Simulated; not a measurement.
Computed results, one entry a study.

### Hybrid functionals on random alloy of the polar orthorhombic (Pca2_1) HfO2-TiO2 line, x = 0.3125 (96 atoms)

The cell holds 96 atoms: 22 Hf, 64 O and 10 Ti. Its edges and angles: a = 10.375 Å, b = 9.942 Å, c = 10.001 Å, α = 90.0°, β = 90.0°, γ = 90.0°. It derives from HfO2 (polar orthorhombic (Pca2_1) HfO2-TiO2) and TiO2, repeated 2×2×2. polar orthorhombic (Pca2_1) HfO2-TiO2: 96 atoms, 10 of 32 Hf sites given to Ti at random, cell and internal coordinates interpolated linearly between the end members (Vegard's rule); not relaxed, displaced by a Gaussian of 0.02 A. Lattice constants are starting values near those of PBE.

```
method                                           : Kohn-Sham DFT, PBE, PAW (set soft_2), plane waves (and 5 further levels or steps)
program                                          : unnamed code
settings of one run                              : cutoff 420 eV, 1×1×1 k-mesh, Gaussian occupations, smearing width 0.025 eV, threads 4, repeats 1×1×1, PAW set soft 2
cost                                             : 6 runs, 5.5 min in all on 4 threads of AMD EPYC 9B45 (Zen 5), shared host (the runs of this entry)
notes                                            : One k-point samples the zone, so gaps and level spacings can miss the band edges. The geometry was built by rule, was displaced at random and isn’t relaxed at this level: its force components are 0.75 eV/Å r.m.s. The host structure and its lattice constant were typed by rule, without a check against the phase diagram. Spin–orbit coupling is left out, which matters for the levels of the heavy elements.
free energy per atom                             : -4243.0471 eV/atom
density                                          : 8.74 g/cm³
pressure                                         : 4.791 GPa
r.m.s. force component                           : 0.7451 eV/Å
spacing of highest filled and lowest empty level : 2.051 eV
wall time of the 6 DFT runs                      : 5.5 min
```

In order of size, the gap is 1.98 eV (LDA), 2.03 eV (PBEsol), 2.05 eV (PBE), 2.36 eV (r2SCAN) and 3.56 eV (HSE06). Among the changes of functional, dispersion, potentials or spin set against this reference that can be judged, functional HSE06 moves the forces most, by 92 meV/Å r.m.s. (12 %). Left aside here: hamiltonian.hubbard.double_counting = "fll" and hamiltonian.hubbard.sites = [{"species": "Ti", "l": "d", "u_eff": 1.0}] (16 meV/Å).

[Logs are printed without paths, hosts, clocks, repeated set-up lines and the standing remarks that a program may print on its own settings, such as how far it seeks lower states.]

[Hosts, paths, dates, database ids (printed as entryN), source tags and the programs' standing remarks are cut or masked in the printed files.]
